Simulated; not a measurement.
**Electron–phonon scattering in SrNiPd in the AlB2 type**

Wanted: the electron–phonon coupling λ, α²F(ω) and the phonon-limited resistivity of SrNiPd in the AlB2 type, on meshes from cheap to dear.

Calculated with an electronic-structure code; DFT PBE, scalar-relativistic, plane waves, PAW; PAW set soft_1.

Report form: the programs' logs are mostly left out.

The structure was built from a prototype and need not be the compound's stable phase.

### 1. Set-up

The structure is hexagonal, space group P-6m2 (No. 187). Conventional cell: a = 4.481 Å, b = 4.481 Å, c = 4.705 Å, α = 90.00°, β = 90.00°, γ = 120.00°. Nearest to Sr lie 6 Ni at 3.50 Å and 6 Pd at 3.50 Å. Nearest to Pd lie 3 Ni at 2.59 Å and 6 Sr at 3.50 Å. Ni has 3 Pd at 2.59 Å and 6 Sr at 3.50 Å nearest. Farther neighbours are not listed.

### 2. Rough relaxation

Large forces or a large pressure at the start call for a first relaxation with loose thresholds.

File input.yaml:

```yaml
crystal:
  lattice:
    - [4.48084, 0.0, 0.0]
    - [-2.24042, 3.88052, 0.0]
    - [0.0, 0.0, 4.70488]
  atoms:
    - { symbol: Sr, position: [0.0, 0.0, 0.0] }
    - { symbol: Pd, position: [0.33333333, 0.66666667, 0.5] }
    - { symbol: Ni, position: [0.66666667, 0.33333333, 0.5] }
kpoints:
  mp_grid: { grid: [6, 6, 4] }
hamiltonian:
  xc: pbe
  pseudopotentials: { kind: paw, paw: { folder: soft_1 } }
scf:
  occupations: { method: gaussian, width: 0.1 }
output:
  forces: true
  stress: true
  eigenvalues: true
relax:
  adjacent_minimum: "off"
  f_tol: 0.05
  max_steps: 80
  cell: { stress_tol: 0.5 }
```

Run with:

```bash
> dft run input.yaml --threads 4 --pin off --max-ram 12288MiB --backend cpu --events-out ev --progress --plain --runs-dir out
```

Wall time 8.6 s (4 threads of Arm Neoverse V1, shared host); peak memory 0.43 GiB.

This run has no spin polarisation, although Ni can carry a moment.

Relaxation path:

| step | energy less that of the first step (eV) | largest force component (eV/Å) | pressure (GPa) | volume (Å³) |
| --- | --- | --- | --- | --- |
| 1 | 0.0000 | 0.0000 | -8.21 | 81.81 |
| 2 | -0.4184 | 0.0000 | -2.82 | 70.58 |
| 3 | -0.4457 | 0.0000 | 1.45 | 65.63 |
| 4 | -0.4516 | 0.0000 | -0.11 | 67.09 |
| 5* | -0.4481 | 0.0000 | -0.10 | 67.09 |

Relaxation steps marked * repeat the geometry before them on a plane-wave basis chosen anew for their cell, so energy and pressure can jump there.

The run keeps the 12 symmetry operations that it works with, so distortions that break them were not tested.

| conventional cell, symmetrised | before | after | change |
| --- | --- | --- | --- |
| a (Å) | 4.481 | 4.218 | -5.9 % |
| b (Å) | 4.481 | 4.218 | -5.9 % |
| c (Å) | 4.705 | 4.353 | -7.5 % |
| volume (Å³/atom) | 27.27 | 22.36 | -18.0 % |

Final coordinates:

```xyz
3
Lattice="4.2184 0.0000 0.0000 -2.1092 3.6532 0.0000 0.0000 0.0000 4.3534" Properties=species:S:1:pos:R:3 pbc="T T T"
Sr    0.0000    0.0000    0.0000
Pd    0.0000    2.4355    2.1767
Ni    2.1092    1.2177    2.1767
```

This step gave:

* pressure: -0.1012 GPa
* volume per atom: 22.36 Å³/atom
* metallic on mesh: yes
* gap on the k-mesh: 0 eV

The largest force is now zero by symmetry and the largest stress component 0.10 GPa.

### 3. Relaxation

Lattice constant and positions set the bands and the force constants, so the cell is relaxed first.

input.yaml, the sections that differ from step 2:

```yaml
crystal:
  lattice:
    - [4.2184038446, 0.0, 0.0]
    - [-2.1092019223, 3.6532448928, 0.0]
    - [0.0, 0.0, 4.3533910894]
  atoms:
    - { symbol: Sr, position: [0.0, 0.0, 0.0] }
    - { symbol: Pd, position: [0.3333333333, 0.6666666667, 0.5] }
    - { symbol: Ni, position: [0.6666666667, 0.3333333333, 0.5] }
kpoints:
  mp_grid: { grid: [9, 9, 8] }
relax:
  adjacent_minimum: "off"
  f_tol: 0.005
  max_steps: 80
  cell: { stress_tol: 0.05 }
# hamiltonian, scf, output: as in step 2
```

Run time: 15 s. Hardware: 4 threads; peak memory 0.49 GiB.

Step by step:

| step | energy less that of the first step (eV) | largest force component (eV/Å) | pressure (GPa) | volume (Å³) |
| --- | --- | --- | --- | --- |
| 1 | 0.0000 | 0.0000 | -0.05 | 67.09 |
| 2 | -0.0001 | 0.0000 | -0.03 | 67.13 |
| 3 | -0.0002 | 0.0000 | 0.01 | 67.10 |
| 4 | -0.0002 | 0.0000 | 0.01 | 67.10 |

The log counts 1 steps on a newly chosen plane-wave basis, not all of them marked here; energy and pressure can jump at such steps.

| conventional cell, symmetrised | before | after | change |
| --- | --- | --- | --- |
| a (Å) | 4.218 | 4.213 | -0.1 % |
| b (Å) | 4.218 | 4.213 | -0.1 % |
| c (Å) | 4.353 | 4.366 | +0.3 % |
| volume (Å³/atom) | 22.36 | 22.37 | +0.0 % |

Final coordinates:

```xyz
3
Lattice="4.2128 0.0000 0.0000 -2.1064 3.6484 0.0000 0.0000 0.0000 4.3659" Properties=species:S:1:pos:R:3 pbc="T T T"
Sr    0.0000    0.0000    0.0000
Pd    0.0000    2.4323    2.1830
Ni    2.1064    1.2161    2.1830
```

Numbers from this step:

```
pressure        : 0.008575 GPa
volume per atom : 22.37 Å³/atom
```

The largest force is now zero by symmetry and the largest stress component 0.0099 GPa.

### 4. Tight relaxation

No force is left; the cell is relaxed once more with another smearing and tight thresholds.

input.yaml, the sections that differ from step 3:

```yaml
crystal:
  lattice:
    - [4.2128087446, 0.0, 0.0]
    - [-2.1064043723, 3.6483993941, 0.0]
    - [0.0, 0.0, 4.3659483979]
  atoms:
    - { symbol: Sr, position: [0.0, 0.0, 0.0] }
    - { symbol: Pd, position: [0.3333333333, 0.6666666667, 0.5] }
    - { symbol: Ni, position: [0.6666666667, 0.3333333333, 0.5] }
kpoints:
  mp_grid: { grid: [9, 9, 6] }
scf:
  occupations: { method: methfessel_paxton, width: 0.2 }
relax:
  adjacent_minimum: "off"
  f_tol: 0.001
  max_steps: 60
  cell: { stress_tol: 0.01 }
# hamiltonian, output: as in step 3
```

It took 15 s on 4 threads; peak memory 0.47 GiB; 56 s of CPU time.

Relaxation path:

| step | energy less that of the first step (eV) | largest force component (eV/Å) | pressure (GPa) | volume (Å³) |
| --- | --- | --- | --- | --- |
| 1 | 0.0000 | 0.0000 | -0.06 | 67.10 |
| 2 | -0.0003 | 0.0000 | 0.04 | 66.92 |
| 3 | -0.0003 | 0.0000 | -0.02 | 66.94 |
| 4 | -0.0003 | 0.0000 | 0.00 | 66.92 |
| 5 | -0.0003 | 0.0000 | 0.00 | 66.92 |

The log counts 1 steps on a newly chosen plane-wave basis, not all of them marked here; energy and pressure can jump at such steps.

| conventional cell, symmetrised | before | after | change |
| --- | --- | --- | --- |
| a (Å) | 4.213 | 4.218 | +0.1 % |
| b (Å) | 4.213 | 4.218 | +0.1 % |
| c (Å) | 4.366 | 4.344 | -0.5 % |
| volume (Å³/atom) | 22.37 | 22.31 | -0.3 % |

The relaxed structure:

```xyz
3
Lattice="4.2177 0.0000 0.0000 -2.1088 3.6526 0.0000 0.0000 0.0000 4.3442" Properties=species:S:1:pos:R:3 pbc="T T T"
Sr    0.0000    0.0000    0.0000
Pd    0.0000    2.4351    2.1721
Ni    2.1088    1.2175    2.1721
```

Numbers from this step:

```
pressure        : 0.001436 GPa
volume per atom : 22.31 Å³/atom
```

The largest force is now zero by symmetry and the largest stress component 0.0021 GPa, small enough for phonons.

### 5. Lattice stability: q 2×2×2, k 4×4×4

Before any scattering is computed, the phonons show whether the structure is a minimum.

File input.yaml:

```yaml
crystal:
  lattice:
    - [4.2176572855, 0.0, 0.0]
    - [-2.1088286427, 3.6525983537, 0.0]
    - [0.0, 0.0, 4.3441561947]
  atoms:
    - { symbol: Sr, position: [0.0, 0.0, 0.0] }
    - { symbol: Pd, position: [0.3333333333, 0.6666666667, 0.5] }
    - { symbol: Ni, position: [0.6666666667, 0.3333333333, 0.5] }
kpoints:
  mp_grid: { grid: [4, 4, 4] }
hamiltonian:
  xc: pbe
  pseudopotentials: { kind: paw, paw: { folder: soft_1 } }
scf:
  occupations: { method: methfessel_paxton, width: 0.2 }
output:
  eigenvalues: true
phonons:
  method: dfpt
  qmesh: [2, 2, 2]
  temperatures: { t_max: 1000, t_step: 50 }
  qpath:
    path:
      - [[0.0, 0.0, 0.0], [0.5, 0.0, 0.0], [0.33333333, 0.33333333, 0.0], [0.0, 0.0, 0.0], [0.0, 0.0, 0.5], [0.5, 0.0, 0.5], [0.33333333, 0.33333333, 0.5], [0.0, 0.0, 0.5]]
      - [[0.5, 0.0, 0.5], [0.5, 0.0, 0.0]]
      - [[0.33333333, 0.33333333, 0.5], [0.33333333, 0.33333333, 0.0]]
    npoints: 10
```

The job ended after 39 s (4 threads; peak memory 0.57 GiB; 2.4 min of CPU time).

This step gave:

```
zero point energy                                                              : 0.07151 eV/cell
share of imaginary modes in the plain interpolation between solved wavevectors : 0
highest frequency, solved or plainly interpolated                              : 245.7 cm⁻¹
Debye temperature (second moment)                                              : 263 K
```

Solved on the 2×2×2 mesh alone; all other wavevectors are interpolated. Phonon branches along the path, in cm⁻¹:

| point | branch 1 | branch 2 | branch 3 | branch 4 | branch 5 | branch 6 | branch 7 | branch 8 | branch 9 |
| --- | --- | --- | --- | --- | --- | --- | --- | --- | --- |
| Γ | 0 | 0 | 0 | 99 | 99 | 128 | 137 | 246 | 246 |
| halfway | 45 | 46 | 95 | 95 | 112 | 118 | 131 | 233 | 243 |
| M | 68 | 80 | 89 | 95 | 119 | 125 | 150 | 212 | 240 |
| halfway | 73 | 84 | 95 | 98 | 116 | 120 | 153 | 207 | 241 |
| K | 77 | 88 | 105 | 105 | 108 | 110 | 159 | 202 | 242 |
| halfway | 52 | 53 | 94 | 105 | 116 | 116 | 129 | 228 | 243 |
| Γ | 0 | 0 | 0 | 99 | 99 | 128 | 137 | 246 | 246 |
| halfway | 36 | 36 | 64 | 93 | 93 | 126 | 136 | 244 | 244 |
| A | 57 | 57 | 82 | 82 | 94 | 127 | 131 | 243 | 243 |
| halfway | 64 | 73 | 88 | 93 | 108 | 119 | 133 | 231 | 242 |
| L | 69 | 70 | 93 | 103 | 110 | 123 | 149 | 212 | 240 |
| halfway | 69 | 73 | 89 | 109 | 112 | 121 | 151 | 206 | 242 |
| H | 69 | 76 | 86 | 114 | 115 | 117 | 155 | 200 | 243 |
| halfway | 66 | 72 | 89 | 99 | 110 | 117 | 135 | 226 | 242 |
| A | 57 | 57 | 82 | 82 | 94 | 127 | 131 | 243 | 243 |
| jump to L | 69 | 70 | 93 | 103 | 110 | 123 | 149 | 212 | 240 |
| halfway | 69 | 78 | 91 | 95 | 118 | 123 | 149 | 212 | 240 |
| M | 68 | 80 | 89 | 95 | 119 | 125 | 150 | 212 | 240 |
| jump to H | 69 | 76 | 86 | 114 | 115 | 117 | 155 | 200 | 243 |
| halfway | 76 | 78 | 93 | 112 | 113 | 114 | 157 | 201 | 242 |
| K | 77 | 88 | 105 | 105 | 108 | 110 | 159 | 202 | 242 |

Lowest modes at the softest wavevector of the mesh. Modes at q = (0.000, 0.000, 0.500), with each element's share of the kinetic energy:

| mode | frequency (cm⁻¹) | Sr % | Pd % | Ni % |
| --- | --- | --- | --- | --- |
| 1 | 57.1 | 0 | 65 | 35 |
| 2 | 57.1 | 0 | 65 | 35 |
| 3 | 82.2 | 100 | 0 | 0 |
| 4 | 82.2 | 100 | 0 | 0 |
| 5 | 93.7 | 0 | 83 | 17 |
| 6 | 127.1 | 0 | 17 | 83 |

Displacements in mode 1 (57.1 cm⁻¹), the largest set to 1, in the home cell (x, y, z of the real part, then of the imaginary part):
```
Sr1  0.00  0.00  0.00  0.00  0.00  0.00
Pd2 -0.16  1.00  0.00  0.18  0.03  0.00
Ni3 -0.16  0.98  0.00  0.17  0.03  0.00
```

Displacements in mode 4 (82.2 cm⁻¹), the largest set to 1, in the home cell:
```
Sr1 0.00 1.00 0.00
Pd2 0.00 0.00 0.00
Ni3 0.00 0.00 0.00
```

Among the solved wavevectors the lowest mode, translations apart, is 57.1 cm⁻¹, so these are real on this k mesh.

### 6. Coupling and resistivity: q 2×2×2, k 4×4×4, scattering 8×8×8

A first run on coarse meshes.

Edit input.yaml of step 5 so:

```diff
@@ -28 +28,6 @@
     npoints: 10
+  electrical_resistivity:
+    mesh: [8, 8, 8]
+    temperatures: [20.0, 50.0, 77.0, 100.0, 150.0, 200.0, 300.0, 400.0, 600.0, 800.0]
+  superconductivity: { mesh: [8, 8, 8], eliashberg_equations: false }
+  electron_occupations: "off"
```

Elapsed: 83 s, on 4 threads; peak memory 0.78 GiB; 5 min of CPU time.

Numbers from this step:

- resistivity at 300 K: 18.58 μΩ cm, mean of the axes
- coupling constant λ: 0.08201
- density of states at the Fermi level: 0.4983 states/eV a spin and cell
- log mean phonon energy ħω_log: 16.9 meV
- transport coupling constant λ_tr: 0.08537, 0.08537, 0.05336 (xx, yy, zz)
- Drude plasma energy: 1.906, 1.906, 1.772 eV (xx, yy, zz)
- resistivity times mean free path: 42.45, 42.45, 77.85 × 10⁻¹⁶ Ω m² (xx, yy, zz)
- second-moment phonon energy ħω₂: 21.81 meV

The Eliashberg function α²F has structure finer than the step of the table below, so its rows give means over 1 meV, whole bins alone (the curve runs from 0.119 to 30.3 meV). Peaks (meV: height): α²F 18.4: 0.0968, 30.1: 0.566; α²F tr 8.7: 0.117, 11.3: 0.0682, 18.4: 0.066, 30.1: 0.310.

Table of Eliashberg function α²F by phonon energy; means over each step:

| phonon energy (meV) | α²F | α²F tr |
| --- | --- | --- |
| 1 | 9.6e-6 | 3.1e-5 |
| 2 | 2.2e-4 | 3.5e-4 |
| 3 | 0.00117 | 0.00180 |
| 4 | 0.00256 | 0.00321 |
| 5 | 0.00312 | 0.00334 |
| 6 | 0.00335 | 0.00308 |
| 7 | 0.00437 | 0.00391 |
| 8 | 0.0144 | 0.0167 |
| 9 | 0.0402 | 0.0647 |
| 10 | 0.00798 | 0.0111 |
| 11 | 0.0178 | 0.0349 |
| 12 | 0.0114 | 0.0156 |
| 13 | 0.0136 | 0.0143 |
| 14 | 0.0237 | 0.0229 |
| 15 | 0.0197 | 0.0221 |
| 16 | 0.00969 | 0.00800 |
| 17 | 0.0266 | 0.0191 |
| 18 | 0.0492 | 0.0326 |
| 19 | 0.0289 | 0.0214 |
| 20 | 2.8e-4 | 3.6e-4 |
| 21 | 0 | 0 |
| 22 | 0 | 0 |
| 23 | 0 | 0 |
| 24 | 0 | 0 |
| 25 | 0.00851 | 0.00818 |
| 26 | 0.0377 | 0.0309 |
| 27 | 0.0167 | 0.0153 |
| 28 | 0.00809 | 0.0103 |
| 29 | 0.0445 | 0.0279 |

Resistivity, by row:

| T (K) | ρ_xx (μΩ cm) | ρ_yy | ρ_zz | ρ by Ziman's lowest order, mean | ρ by relaxation times, mean | within 2 % of the coarser mesh |
| --- | --- | --- | --- | --- | --- | --- |
| 20 | 0.09087 | 0.09087 | 0.07646 | 0.1887 | 0.09775 | no |
| 50 | 1.613 | 1.613 | 1.585 | 1.998 | 1.573 | no |
| 77 | 3.883 | 3.883 | 3.541 | 4.461 | 3.656 | no |
| 100 | 5.989 | 5.989 | 5.192 | 6.892 | 5.565 | no |
| 150 | 10.34 | 10.34 | 8.348 | 12.86 | 9.484 | no |
| 200 | 14.25 | 14.25 | 10.97 | 19.65 | 12.96 | no |
| 300 | 20.5 | 20.5 | 14.74 | 35.49 | 18.51 | no |
| 400 | 23.96 | 23.96 | 16.39 | 52.93 | 21.74 | no |
| 600 | 24.68 | 24.68 | 16.36 | 85.77 | 23.02 | no |
| 800 | 25.94 | 25.94 | 17.25 | 109.2 | 24.63 | no |

Some states were left unconverged by the eigensolver. By its own test the run is not converged in the mesh. λ = 0.0820 and 18.6 μΩ cm at 300 K. The run's own test puts 53 % between its two finest meshes on the component of the resistivity at 300 K that moves most, so it is not converged. By the run's own test λ moves by 469 % between its two finest scattering meshes.

### 7. Coupling and resistivity: q 3×3×2, k 6×6×6, scattering 12×12×8

The next rung changes the q mesh, which sets the reach of the force constants and couplings; the k mesh of the density and its response; the scattering mesh, which samples the Fermi surface; the phonon self-energy between the q points, now taken in.

Edit input.yaml of step 6 so:

```diff
@@ -10,3 +10,3 @@
 kpoints:
-  mp_grid: { grid: [4, 4, 4] }
+  mp_grid: { grid: [6, 6, 6] }
 hamiltonian:
@@ -20,3 +20,3 @@
   method: dfpt
-  qmesh: [2, 2, 2]
+  qmesh: [3, 3, 2]
   temperatures: { t_max: 1000, t_step: 50 }
@@ -29,5 +29,4 @@
   electrical_resistivity:
-    mesh: [8, 8, 8]
+    mesh: [12, 12, 8]
     temperatures: [20.0, 50.0, 77.0, 100.0, 150.0, 200.0, 300.0, 400.0, 600.0, 800.0]
-  superconductivity: { mesh: [8, 8, 8], eliashberg_equations: false }
-  electron_occupations: "off"
+  superconductivity: { mesh: [12, 12, 8] }
```

Elapsed: 8.4 min, on 4 threads; peak memory 4.6 GiB.

This step gave:

| Quantity | Value |
| --- | --- |
| zero point energy | 0.07156 eV/cell |
| highest frequency, solved or plainly interpolated | 245.3 cm⁻¹ |
| Debye temperature (second moment) | 262 K |
| resistivity at 300 K | 20.65 μΩ cm, mean of the axes |
| coupling constant λ | 0.06079 |
| density of states at the Fermi level | 0.4002 states/eV a spin and cell |
| log mean phonon energy ħω_log | 15.77 meV |
| transport coupling constant λ_tr | 0.06142, 0.06142, 0.04531 (xx, yy, zz) |
| Drude plasma energy | 1.655, 1.655, 1.819 eV (xx, yy, zz) |
| resistivity times mean free path | 55.2, 55.2, 69.44 × 10⁻¹⁶ Ω m² (xx, yy, zz) |
| second-moment phonon energy ħω₂ | 20.21 meV |

Resistivity, by row:

| T (K) | ρ_xx (μΩ cm) | ρ_yy | ρ_zz | ρ by Ziman's lowest order, mean | ρ by relaxation times, mean | within 2 % of the coarser mesh |
| --- | --- | --- | --- | --- | --- | --- |
| 20 | 0.09492 | 0.09492 | 0.06652 | 0.1432 | 0.09487 | no |
| 50 | 1.627 | 1.627 | 1.27 | 1.786 | 1.442 | no |
| 77 | 3.895 | 3.895 | 2.848 | 3.98 | 3.37 | no |
| 100 | 6.002 | 6.002 | 4.224 | 6.051 | 5.167 | no |
| 150 | 10.63 | 10.63 | 7.133 | 10.93 | 9.122 | no |
| 200 | 15.22 | 15.22 | 9.898 | 16.4 | 13.03 | no |
| 300 | 23.68 | 23.68 | 14.59 | 29.42 | 20.2 | no |
| 400 | 29.82 | 29.82 | 17.57 | 45.01 | 25.49 | no |
| 600 | 35.41 | 35.41 | 19.52 | 80.19 | 30.61 | no |
| 800 | 37.53 | 37.53 | 20.21 | 112.2 | 32.79 | no |

By its own test the run is not converged in the mesh. λ = 0.0608 and 20.6 μΩ cm at 300 K, against 0.0820 and 18.6 in the run with q 2×2×2, k 4×4×4, scattering 8×8×8 (-25.9 % and +11.1 %). The run's own test puts 23 % between its two finest meshes on the component of the resistivity at 300 K that moves most, more than that change. By the run's own test λ moves by 301 % between its two finest scattering meshes.

### 8. Resistivity: scattering mesh 18×18×12

The next rung changes the scattering mesh, which samples the Fermi surface.

Edit input.yaml of step 7 so:

```diff
@@ -29,4 +29,4 @@
   electrical_resistivity:
-    mesh: [12, 12, 8]
+    mesh: [18, 18, 12]
     temperatures: [20.0, 50.0, 77.0, 100.0, 150.0, 200.0, 300.0, 400.0, 600.0, 800.0]
-  superconductivity: { mesh: [12, 12, 8] }
+  superconductivity: { mesh: [18, 18, 12] }
```

Wall time 9.7 min (4 threads); peak memory 4.6 GiB; 38 min of CPU time.

This step gave:

```yaml
resistivity_at_300_k: 18.83 μΩ cm, mean of the axes
coupling_constant_lambda: 0.06793
density_of_states_at_the_fermi_level: 0.4287 states/eV a spin and cell
log_mean_phonon_energy_omega_log: 15.29 meV
transport_coupling_constant_lambda_tr: 0.06757, 0.06757, 0.05572 (xx, yy, zz)
drude_plasma_energy: 1.684, 1.684, 1.953 eV (xx, yy, zz)
resistivity_times_mean_free_path: 49.62, 49.62, 70.92 × 10⁻¹⁶ Ω m² (xx, yy, zz)
second_moment_phonon_energy_omega: 20.03 meV
```

Phonon-limited, linearised Boltzmann equation on a 18x18x12 mesh. Resistivity against temperature; values in μΩ cm:

| temperature (K) | along x | along z |
| --- | --- | --- |
| 20 | 0.0989 | 0.0651 |
| 50 | 1.63 | 1.34 |
| 77 | 3.92 | 2.99 |
| 100 | 6.04 | 4.38 |
| 150 | 10.6 | 7.22 |
| 200 | 14.7 | 9.71 |
| 300 | 21.5 | 13.4 |
| 400 | 26.4 | 15.3 |
| 600 | 30.8 | 15.5 |
| 800 | 33.1 | 15.4 |

By its own test the run is not converged in the mesh. λ = 0.0679 and 18.8 μΩ cm at 300 K, against 0.0608 and 20.6 in the run with q 3×3×2, k 6×6×6, scattering 12×12×8 (+11.7 % and -8.8 %). The run's own test puts 39 % between its two finest meshes on the component of the resistivity at 300 K that moves most, more than that change. By the run's own test λ moves by 14 % between its two finest scattering meshes.

[end of part 1 of 2]

[Logs are printed without paths, hosts, clocks, repeated set-up lines and the standing remarks that a program may print on its own settings, such as how far it seeks lower states.]

[Hosts, paths, dates, database ids (printed as entryN), source tags and the programs' standing remarks are cut or masked in the printed files.]
